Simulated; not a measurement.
# P on Ti(0001): change of the work function, part 2 of 4

How does P on the fcc site change the work function of Ti(0001) as the layer fills?

Plane-wave DFT, PBE, built-in PAW.

So far, work function, upper face (eV): step 2 (the clean slab) 4.37.

## (3) Adsorbate added, k-mesh 4×4×1, coverage 0.111 ML

System of this step: P/Ti(0001). The cell holds 37 atoms: 36 Ti and 1 P. Cell: a = 8.850 Å, b = 8.850 Å, c = 27.080 Å, α = 90.0°, β = 90.0°, γ = 60.0°. Vacuum lies along c.

The clean slab as it ended is repeated in the plane and the adsorbate is set on one face; the cell's size fixes the coverage, and the k-mesh shrinks with it to keep the sampling density about even. Adsorbate and upper layers relax, since the dipole depends on the height.

Input file input.yaml:

```yaml
crystal:
  lattice:
    - [8.8500000001, 0.0, 0.0]
    - [4.425, 7.6643248235, 0.0]
    - [0.0, 0.0, 27.0804953599]
  atoms:
    - { symbol: Ti, position: [0.2222222222, 0.2222222222, 0.3323425174] }
    - { symbol: Ti, position: [0.0, 0.0, 0.4188365038] }
    - { symbol: Ti, position: [0.2222222222, 0.2222222222, 0.5078416635] }
    - { symbol: Ti, position: [0.0, 0.0, 0.587924204] }
    - { symbol: Ti, position: [0.2222222222, 0.5555555556, 0.3323425174] }
    - { symbol: Ti, position: [0.0, 0.3333333333, 0.4188365038] }
    - { symbol: Ti, position: [0.2222222222, 0.5555555556, 0.5078416635] }
    - { symbol: Ti, position: [0.0, 0.3333333333, 0.587924204] }
    - { symbol: Ti, position: [0.2222222222, 0.8888888889, 0.3323425174] }
    - { symbol: Ti, position: [0.0, 0.6666666667, 0.4188365038] }
    - { symbol: Ti, position: [0.2222222222, 0.8888888889, 0.5078416635] }
    - { symbol: Ti, position: [0.0, 0.6666666667, 0.587924204] }
    - { symbol: Ti, position: [0.5555555556, 0.2222222222, 0.3323425174] }
    - { symbol: Ti, position: [0.3333333333, 0.0, 0.4188365038] }
    - { symbol: Ti, position: [0.5555555556, 0.2222222222, 0.5078416635] }
    - { symbol: Ti, position: [0.3333333333, 0.0, 0.587924204] }
    - { symbol: Ti, position: [0.5555555556, 0.5555555556, 0.3323425174] }
    - { symbol: Ti, position: [0.3333333333, 0.3333333333, 0.4188365038] }
    - { symbol: Ti, position: [0.5555555556, 0.5555555556, 0.5078416635] }
    - { symbol: Ti, position: [0.3333333333, 0.3333333333, 0.587924204] }
    - { symbol: Ti, position: [0.5555555556, 0.8888888889, 0.3323425174] }
    - { symbol: Ti, position: [0.3333333333, 0.6666666667, 0.4188365038] }
    - { symbol: Ti, position: [0.5555555556, 0.8888888889, 0.5078416635] }
    - { symbol: Ti, position: [0.3333333333, 0.6666666667, 0.587924204] }
    - { symbol: Ti, position: [0.8888888889, 0.2222222222, 0.3323425174] }
    - { symbol: Ti, position: [0.6666666667, 0.0, 0.4188365038] }
    - { symbol: Ti, position: [0.8888888889, 0.2222222222, 0.5078416635] }
    - { symbol: Ti, position: [0.6666666667, 0.0, 0.587924204] }
    - { symbol: Ti, position: [0.8888888889, 0.5555555556, 0.3323425174] }
    - { symbol: Ti, position: [0.6666666667, 0.3333333333, 0.4188365038] }
    - { symbol: Ti, position: [0.8888888889, 0.5555555556, 0.5078416635] }
    - { symbol: Ti, position: [0.6666666667, 0.3333333333, 0.587924204] }
    - { symbol: Ti, position: [0.8888888889, 0.8888888889, 0.3323425174] }
    - { symbol: Ti, position: [0.6666666667, 0.6666666667, 0.4188365038] }
    - { symbol: Ti, position: [0.8888888889, 0.8888888889, 0.5078416635] }
    - { symbol: Ti, position: [0.6666666667, 0.6666666667, 0.587924204] }
    - { symbol: P, position: [0.1111111111, 0.1111111111, 0.6676574826] }
kpoints:
  mp_grid: { grid: [4, 4, 1] }
hamiltonian:
  xc: pbe
scf:
  occupations: { method: fermi_dirac, width: 0.1 }
  convergence: { dr2_threshold: 1.0e-08 }
efield:
  axis: 3
  dipole_correction: true
  ramp_position: 0.97
  ramp_width: 0.06
relax:
  f_tol: 0.02
  max_steps: 60
  constraints:
    - { sites: [0, 1, 4, 5, 8, 9, 12, 13, 16, 17, 20, 21, 24, 25, 28, 29, 32, 33] }
output:
  write_potential: true
  write_density: true
  volumetric_format: npy
```

Command:

```
$ dft run input.yaml --threads 4 --pin off --max-ram 16384MiB --backend cpu --events-out ev --progress --plain --runs-dir out
```

Numbers of over 12 decimals in the logs are rounded to 6 here.

The log of the run:

```text
[...]
Crystal: 37 atoms, lattice volume = 1836.850 Å³
Basis set: ecut = 420 eV, 35881 PW (Γ), exchange–correlation on 120×120×384 points (8 copies of the dense FFT grid, shifted against one another)
Bands: 263, of which v1, the nominal top of the filled ones, is band 219 counted from 1 (218 counted from 0)
Symmetry: 6 space group operations
[...]
k-points: 4 of 16 (time reversal used)
[...]
SCF iter   1: F=—  HF=-90728.780370 eV  |F-HF|=—  |Δ(HF+E_count)|=         —  Δρ=5.95e-3  dr2=3.25e0  ethr=1.77e-3  p=-0.206 e·Å  D=-2.03e-2 V/Å  ΔV_dip=0.55 eV  dr2_dipole=2.31e-1  V_vac-E_F(+/−)=4.64/4.09 eV  ⟨swp⟩=9.8  Hψ=5270  notcnv=0
[...]
SCF iter  11: F=-90728.710529 eV  HF=-90728.710529 eV  |F-HF|=3.38e-9  |Δ(HF+E_count)|=   1.00e-8  Δρ=2.37e-7  dr2=1.91e-9  ethr=2.29e-12  p=-0.166 e·Å  D=-1.64e-2 V/Å  ΔV_dip=0.44 eV  dr2_dipole=1.08e-10  V_vac-E_F(+/−)=4.86/4.42 eV  ⟨swp⟩=10.5  Hψ=6365  notcnv=0
SCF 1 converged in 11 iterations: F = -90728.710529 eV  dr2 = 1.91e-9
[...]
relax step   1: F+E_penalty+E_count = -90728.71052942 eV  Δ(F+E_penalty+E_count) = +0.000e0 eV  max|allowed force component| = 2.957e0 eV/Å  Δτ_max = 0.0000 Å  (11 SCF iters, accepted)
[...]
SCF iter   1: F=—  HF=-90729.393976 eV  |F-HF|=—  |Δ(HF+E_count)|=         —  Δρ=3.17e-3  dr2=7.91e-1  ethr=1.56e-4  p=-0.166 e·Å  D=-1.64e-2 V/Å  ΔV_dip=0.44 eV  dr2_dipole=4.88e-2  V_vac-E_F(+/−)=4.86/4.42 eV  ⟨swp⟩=1.5  Hψ=3004  notcnv=0
[...]
eigensolver tolerance schedule calibrated: the retry pair's looser diagonalisation under-reported the residual by θ = 0.14 (0.11/decade); ethr = c·dr2/N_el runs at the constant in force after the calibration composes with the one it found (an armed cap, an earlier calibration), c = 8.7e-2
[...]
SCF iter   2: F=—  HF=-90729.349296 eV  |F-HF|=—  |Δ(HF+E_count)|=   4.47e-2  Δρ=1.75e-3  dr2=1.38e-1  ethr=1.56e-4  p=-0.109 e·Å  D=-1.08e-2 V/Å  ΔV_dip=0.29 eV  dr2_dipole=4.42e-3  V_vac-E_F(+/−)=4.71/4.42 eV  ⟨swp⟩=2.8  Hψ=1570  notcnv=0
[...]
SCF iter  10: F=-90729.328259 eV  HF=-90729.328259 eV  |F-HF|=7.39e-9  |Δ(HF+E_count)|=   1.13e-8  Δρ=3.56e-7  dr2=4.82e-9  ethr=1.99e-12  p=-0.121 e·Å  D=-1.19e-2 V/Å  ΔV_dip=0.32 eV  dr2_dipole=7.85e-12  V_vac-E_F(+/−)=4.74/4.41 eV  ⟨swp⟩=18.2  Hψ=9918  notcnv=0
SCF 2 converged in 10 iterations: F = -90729.328259 eV  dr2 = 4.82e-9
  Residual-converged pass: ⟨swp⟩=1.2  Hψ=1069  notcnv=0  max |occ|·‖R‖ = 7.0e-9 eV (tolerance 1.0e-8 eV)  dr2=4.82e-9  dr2_onsite=2.12e-10  max |Δocc| = 2.1e-12
[...]
relax step   2: F+E_penalty+E_count = -90729.32825878 eV  Δ(F+E_penalty+E_count) = -6.177e-1 eV  max|allowed force component| = 1.677e0 eV/Å  Δτ_max = 0.1949 Å  (10 SCF iters, accepted)
SCF iter   1: F=—  HF=-90729.575197 eV  |F-HF|=—  |Δ(HF+E_count)|=         —  Δρ=3.37e-3  dr2=1.39e0  ethr=1.57e-3  p=-0.121 e·Å  D=-1.19e-2 V/Å  ΔV_dip=0.32 eV  dr2_dipole=3.12e-1  V_vac-E_F(+/−)=4.75/4.42 eV  ⟨swp⟩=3.5  Hψ=1835  notcnv=0
[...]
SCF iter  10: F=-90729.524210 eV  HF=-90729.524210 eV  |F-HF|=6.64e-9  |Δ(HF+E_count)|=   1.27e-8  Δρ=3.20e-7  dr2=4.81e-9  ethr=2.29e-12  p=-0.086 e·Å  D=-8.43e-3 V/Å  ΔV_dip=0.23 eV  dr2_dipole=1.03e-10  V_vac-E_F(+/−)=4.64/4.41 eV  ⟨swp⟩=13.8  Hψ=7945  notcnv=0
SCF 3 converged in 10 iterations: F = -90729.524210 eV  dr2 = 4.81e-9
[...]
relax step   3: F+E_penalty+E_count = -90729.52420958 eV  Δ(F+E_penalty+E_count) = -1.960e-1 eV  max|allowed force component| = 1.868e-1 eV/Å  Δτ_max = 0.1948 Å  (10 SCF iters, accepted)
[...]
relax step   4: F+E_penalty+E_count = -90729.54652855 eV  Δ(F+E_penalty+E_count) = -2.232e-2 eV  max|allowed force component| = 1.102e-1 eV/Å  Δτ_max = 0.0949 Å  (10 SCF iters, accepted)
SCF iter   1: F=—  HF=-90729.552930 eV  |F-HF|=—  |Δ(HF+E_count)|=         —  Δρ=9.62e-4  dr2=1.21e-1  ethr=1.44e-4  p=-0.084 e·Å  D=-8.25e-3 V/Å  ΔV_dip=0.22 eV  dr2_dipole=6.99e-3  V_vac-E_F(+/−)=4.64/4.41 eV  ⟨swp⟩=2.0  Hψ=1644  notcnv=0
[...]
SCF iter   9: F=-90729.550591 eV  HF=-90729.550591 eV  |F-HF|=7.28e-9  |Δ(HF+E_count)|=   2.53e-8  Δρ=2.84e-7  dr2=3.19e-9  ethr=2.29e-12  p=-0.079 e·Å  D=-7.78e-3 V/Å  ΔV_dip=0.21 eV  dr2_dipole=8.83e-12  V_vac-E_F(+/−)=4.62/4.41 eV  ⟨swp⟩=13.2  Hψ=8142  notcnv=0
SCF 5 converged in 9 iterations: F = -90729.550591 eV  dr2 = 3.19e-9
[...]
relax step   5: F+E_penalty+E_count = -90729.55059142 eV  Δ(F+E_penalty+E_count) = -4.063e-3 eV  max|allowed force component| = 1.474e-2 eV/Å  Δτ_max = 0.0156 Å  (9 SCF iters, accepted)
NSCF: frozen V_eff on 4 k-points
[...]
SCF converged after 9 iterations
Free energy (F): -90729.550591 eV
[...]
Internal energy: -90727.297949 eV  (E = F + TS)
E sigma→0 (E₀):  -90728.424270 eV
Entropy (-TS):   -2.252642 eV (-60.882 meV/atom)
Fermi energy:    1.806775 eV
Dipole field:    D = -0.007774 V/Å  (p = -0.078916 e·Å, saw-weighted, corrected)
Work function:   Φ+ = 4.6249 eV   Φ− = 4.4144 eV
[...]
--- Forces (eV/Å), atoms counted from 1 ---
  atom   1  Ti     0.00065915     0.00038056     0.58922728
  atom   2  Ti     0.02578867     0.01488909    -0.56235193
  atom   3  Ti    -0.00465685    -0.00268863    -0.00295820
  atom   4  Ti     0.00393745     0.00227329    -0.00144182
  atom   5  Ti    -0.01021030     0.00589492     0.61547312
  atom   6  Ti     0.00000000    -0.02977819    -0.56235193
  atom   7  Ti     0.00017316    -0.00009997     0.00333570
  atom   8  Ti     0.00000000    -0.00454657    -0.00144182
  atom   9  Ti     0.00000000    -0.00076112     0.58922728
  atom  10  Ti     0.04285373    -0.02474161    -0.66983775
  atom  11  Ti    -0.00000000     0.00537727    -0.00295820
  atom  12  Ti    -0.01276566     0.00737026     0.00909331
  atom  13  Ti     0.00000000    -0.01178983     0.61547312
  atom  14  Ti    -0.02578867     0.01488909    -0.56235193
  atom  15  Ti    -0.00000000     0.00019994     0.00333570
  atom  16  Ti    -0.00393745     0.00227329    -0.00144182
  atom  17  Ti     0.01021030     0.00589492     0.61547312
  atom  18  Ti     0.00107177     0.00061878    -0.55296067
  atom  19  Ti    -0.00017316    -0.00009997     0.00333570
  atom  20  Ti    -0.00196288    -0.00113327     0.00107686
  atom  21  Ti    -0.00473236     0.00273223     0.57505807
  atom  22  Ti     0.00000000    -0.00123757    -0.55296067
  atom  23  Ti     0.01222922    -0.00706054    -0.00587659
  atom  24  Ti    -0.00000000     0.00226654     0.00107686
  atom  25  Ti    -0.00065915     0.00038056     0.58922728
  atom  26  Ti    -0.00000000     0.04948322    -0.66983775
  atom  27  Ti     0.00465685    -0.00268863    -0.00295820
  atom  28  Ti     0.00000000    -0.01474052     0.00909331
  atom  29  Ti     0.00000000    -0.00546446     0.57505807
  atom  30  Ti    -0.00107177     0.00061878    -0.55296067
  atom  31  Ti    -0.00000000     0.01412109    -0.00587659
  atom  32  Ti     0.00196288    -0.00113327     0.00107686
  atom  33  Ti     0.00473236     0.00273223     0.57505807
  atom  34  Ti    -0.04285373    -0.02474161    -0.66983775
  atom  35  Ti    -0.01222922    -0.00706054    -0.00587659
  atom  36  Ti     0.01276566     0.00737026     0.00909331
  atom  37  P     -0.00000000    -0.00000000     0.00651042
  max |Σ_I F_I| component: 2.25e-5 eV/Å
--- Band table (eV) ---
  k-point 0: bands = [... 215 lower, 1.8093, 1.8231, 1.8372, 1.8372, 1.8736, 1.8970, 1.8970, 1.8984, ... 40 higher]
  k-point 1: bands = [... 215 lower, 1.7523, 1.7551, 1.7721, 1.8357, 1.8406, 1.8505, 1.8788, 1.9057, ... 40 higher]
  k-point 2: bands = [... 215 lower, 1.7649, 1.7671, 1.7934, 1.8153, 1.8255, 1.8638, 1.9014, 1.9394, ... 40 higher]
  k-point 3: bands = [... 215 lower, 1.7035, 1.7194, 1.7795, 1.8339, 1.8446, 1.8637, 1.8878, 1.8916, ... 40 higher]
--- Relaxed structure (5 steps of the walk, 5 accepted, 0 SCFs on fresh bases) ---
  F+E_penalty+E_count = -90729.55059142 eV   max|allowed force component| = 1.474e-2 eV/Å
  atoms:
    - { symbol: Ti, position: [0.222222, 0.222222, 0.3323425174] }
    - { symbol: Ti, position: [1.1111101403313757e-11, 1.111110140331376e-11, 0.418837] }
    - { symbol: Ti, position: [0.222944, 0.222944, 0.507802] }
    - { symbol: Ti, position: [-0.00324904, -0.00324904, 0.588233] }
    - { symbol: Ti, position: [0.222222, 0.555556, 0.3323425174] }
    - { symbol: Ti, position: [1.1111112030448567e-11, 0.333333, 0.418837] }
    - { symbol: Ti, position: [0.222030, 0.555651, 0.508527] }
    - { symbol: Ti, position: [-0.00324904, 0.339831, 0.588233] }
    - { symbol: Ti, position: [0.222222, 0.888889, 0.3323425174] }
    - { symbol: Ti, position: [-2.2222279572048365e-11, 0.666667, 0.418837] }
    - { symbol: Ti, position: [0.222944, 0.887446, 0.507802] }
    - { symbol: Ti, position: [-0.00278711, 0.668060, 0.587301] }
    - { symbol: Ti, position: [0.555556, 0.222222, 0.3323425174] }
    - { symbol: Ti, position: [0.333333, 1.1111101403313758e-11, 0.418837] }
    - { symbol: Ti, position: [0.555651, 0.222030, 0.508527] }
    - { symbol: Ti, position: [0.339831, -0.00324904, 0.588233] }
    - { symbol: Ti, position: [0.555556, 0.555556, 0.3323425174] }
    - { symbol: Ti, position: [0.333333, 0.333333, 0.418837] }
    - { symbol: Ti, position: [0.555651, 0.555651, 0.508527] }
    - { symbol: Ti, position: [0.333563, 0.333563, 0.589637] }
    - { symbol: Ti, position: [0.555556, 0.888889, 0.3323425174] }
    - { symbol: Ti, position: [0.333333, 0.666667, 0.418837] }
    - { symbol: Ti, position: [0.557534, 0.887900, 0.505966] }
    - { symbol: Ti, position: [0.333563, 0.666206, 0.589637] }
    - { symbol: Ti, position: [0.888889, 0.222222, 0.3323425174] }
    - { symbol: Ti, position: [0.666667, -2.2222234688031946e-11, 0.418837] }
    - { symbol: Ti, position: [0.887446, 0.222944, 0.507802] }
    - { symbol: Ti, position: [0.668060, -0.00278711, 0.587301] }
    - { symbol: Ti, position: [0.888889, 0.555556, 0.3323425174] }
    - { symbol: Ti, position: [0.666667, 0.333333, 0.418837] }
    - { symbol: Ti, position: [0.887900, 0.557534, 0.505966] }
    - { symbol: Ti, position: [0.666206, 0.333563, 0.589637] }
    - { symbol: Ti, position: [0.888889, 0.888889, 0.3323425174] }
    - { symbol: Ti, position: [0.666667, 0.666667, 0.418837] }
    - { symbol: Ti, position: [0.887900, 0.887900, 0.505966] }
    - { symbol: Ti, position: [0.668060, 0.668060, 0.587301] }
    - { symbol: P, position: [0.111111, 0.111111, 0.649714] }
```

Wall time 11 min (4 threads of Arm Neoverse V1, shared host); peak memory 7.9 GiB; 30 min of CPU time.

Relaxation path:

| step | energy less that of the first step (eV) | largest force component (eV/Å) |
| --- | --- | --- |
| 1 | 0.0000 | 2.9574 |
| 2 | -0.6177 | 1.6767 |
| 3 | -0.8137 | 0.1868 |
| 4 | -0.8360 | 0.1102 |
| 5 | -0.8401 | 0.0147 |

Forces are held to the 6 operations that the run works with; a distortion that breaks them can't arise in this run.

The atoms that moved most (Å):

| atom | dx | dy | dz | length |
| --- | --- | --- | --- | --- |
| P37 | 0.000 | 0.000 | -0.486 | 0.486 |
| Ti31 | 0.000 | 0.015 | -0.051 | 0.053 |
| Ti35 | -0.013 | -0.008 | -0.051 | 0.053 |
| Ti23 | 0.013 | -0.008 | -0.051 | 0.053 |
| Ti4 | -0.043 | -0.025 | 0.008 | 0.051 |
| Ti8 | 0.000 | 0.050 | 0.008 | 0.051 |
| Ti16 | 0.043 | -0.025 | 0.008 | 0.051 |
| Ti24 | 0.000 | -0.004 | 0.046 | 0.047 |

Final coordinates:

```xyz
37
Lattice="8.8500 0.0000 0.0000 4.4250 7.6643 0.0000 0.0000 0.0000 27.0805" Properties=species:S:1:pos:R:3
Ti    2.9500    1.7032    9.0000
Ti    0.0000    0.0000   11.3423
Ti    2.9596    1.7087   13.7515
Ti   -0.0431   -0.0249   15.9296
Ti    4.4250    4.2580    9.0000
Ti    1.4750    2.5548   11.3423
Ti    4.4237    4.2587   13.7712
Ti    1.4750    2.6046   15.9296
Ti    5.9000    6.8127    9.0000
Ti    2.9500    5.1095   11.3423
Ti    5.9000    6.8017   13.7515
Ti    2.9315    5.1202   15.9044
Ti    5.9000    1.7032    9.0000
Ti    2.9500    0.0000   11.3423
Ti    5.9000    1.7017   13.7712
Ti    2.9931   -0.0249   15.9296
Ti    7.3750    4.2580    9.0000
Ti    4.4250    2.5548   11.3423
Ti    7.3763    4.2587   13.7712
Ti    4.4281    2.5565   15.9677
Ti    8.8500    6.8127    9.0000
Ti    5.9000    5.1095   11.3423
Ti    8.8631    6.8052   13.7018
Ti    5.9000    5.1060   15.9677
Ti    8.8500    1.7032    9.0000
Ti    5.9000    0.0000   11.3423
Ti    8.8404    1.7087   13.7515
Ti    5.9000   -0.0214   15.9044
Ti   10.3250    4.2580    9.0000
Ti    7.3750    2.5548   11.3423
Ti   10.3250    4.2731   13.7018
Ti    7.3719    2.5565   15.9677
Ti   11.8000    6.8127    9.0000
Ti    8.8500    5.1095   11.3423
Ti   11.7869    6.8052   13.7018
Ti    8.8685    5.1202   15.9044
P     1.4750    0.8516   17.5946
```

This step gave:

```
energy at zero smearing        : -90728.4243 eV
work function, upper face      : 4.625 eV
work function, lower face      : 4.414 eV
dipole along the normal        : -0.07892 e·Å
step between the vacuum levels : 0.2105 eV
```

Running mean over 2.342 Å of the planar mean; the ramp of the sawtooth is left out. Table of electron's electrostatic potential energy less the Fermi level by z:

z (Å), electron's electrostatic potential energy less the Fermi level (eV) and a bar from the least value:
```
        4       4.41 #############################
        5       4.39 #############################
        6       4.23 #############################
        7       2.88 ##########################
        8      -3.13 ###########
        9      -6.74 ##
       10      -6.59 ##
       11      -6.58 ##
       12      -6.42 ###
       13      -6.37 ###
       14      -6.88 ##
       15      -7.50 
       16      -6.91 #
       17      -3.49 ##########
       18       2.19 ########################
       19       4.06 #############################
       20       4.58 ##############################
       21       4.62 ##############################
       22       4.62 ##############################
       23       4.62 ##############################
```

The relaxation took 5 steps and lowered the energy by 0.84 eV; the largest force on the free atoms ends at 0.015 eV/Å.

The covered face has 4.62 eV, +0.25 eV against the clean one; the bare back face has moved by -0.01 eV, a measure of how thin the slab is.

(Part 2 of 4 ends here.)

[Logs are printed without paths, hosts, clocks, repeated set-up lines and the standing remarks that a program may print on its own settings, such as how far it seeks lower states.]

[Hosts, paths, dates, database ids (printed as entryN), source tags and the programs' standing remarks are cut or masked in the printed files.]

[Maps of the electrostatic potential energy from the program leave out the sawtooth potential of an applied field or a dipole correction, so their vacuum need not be flat; planar profiles and work functions include it.]
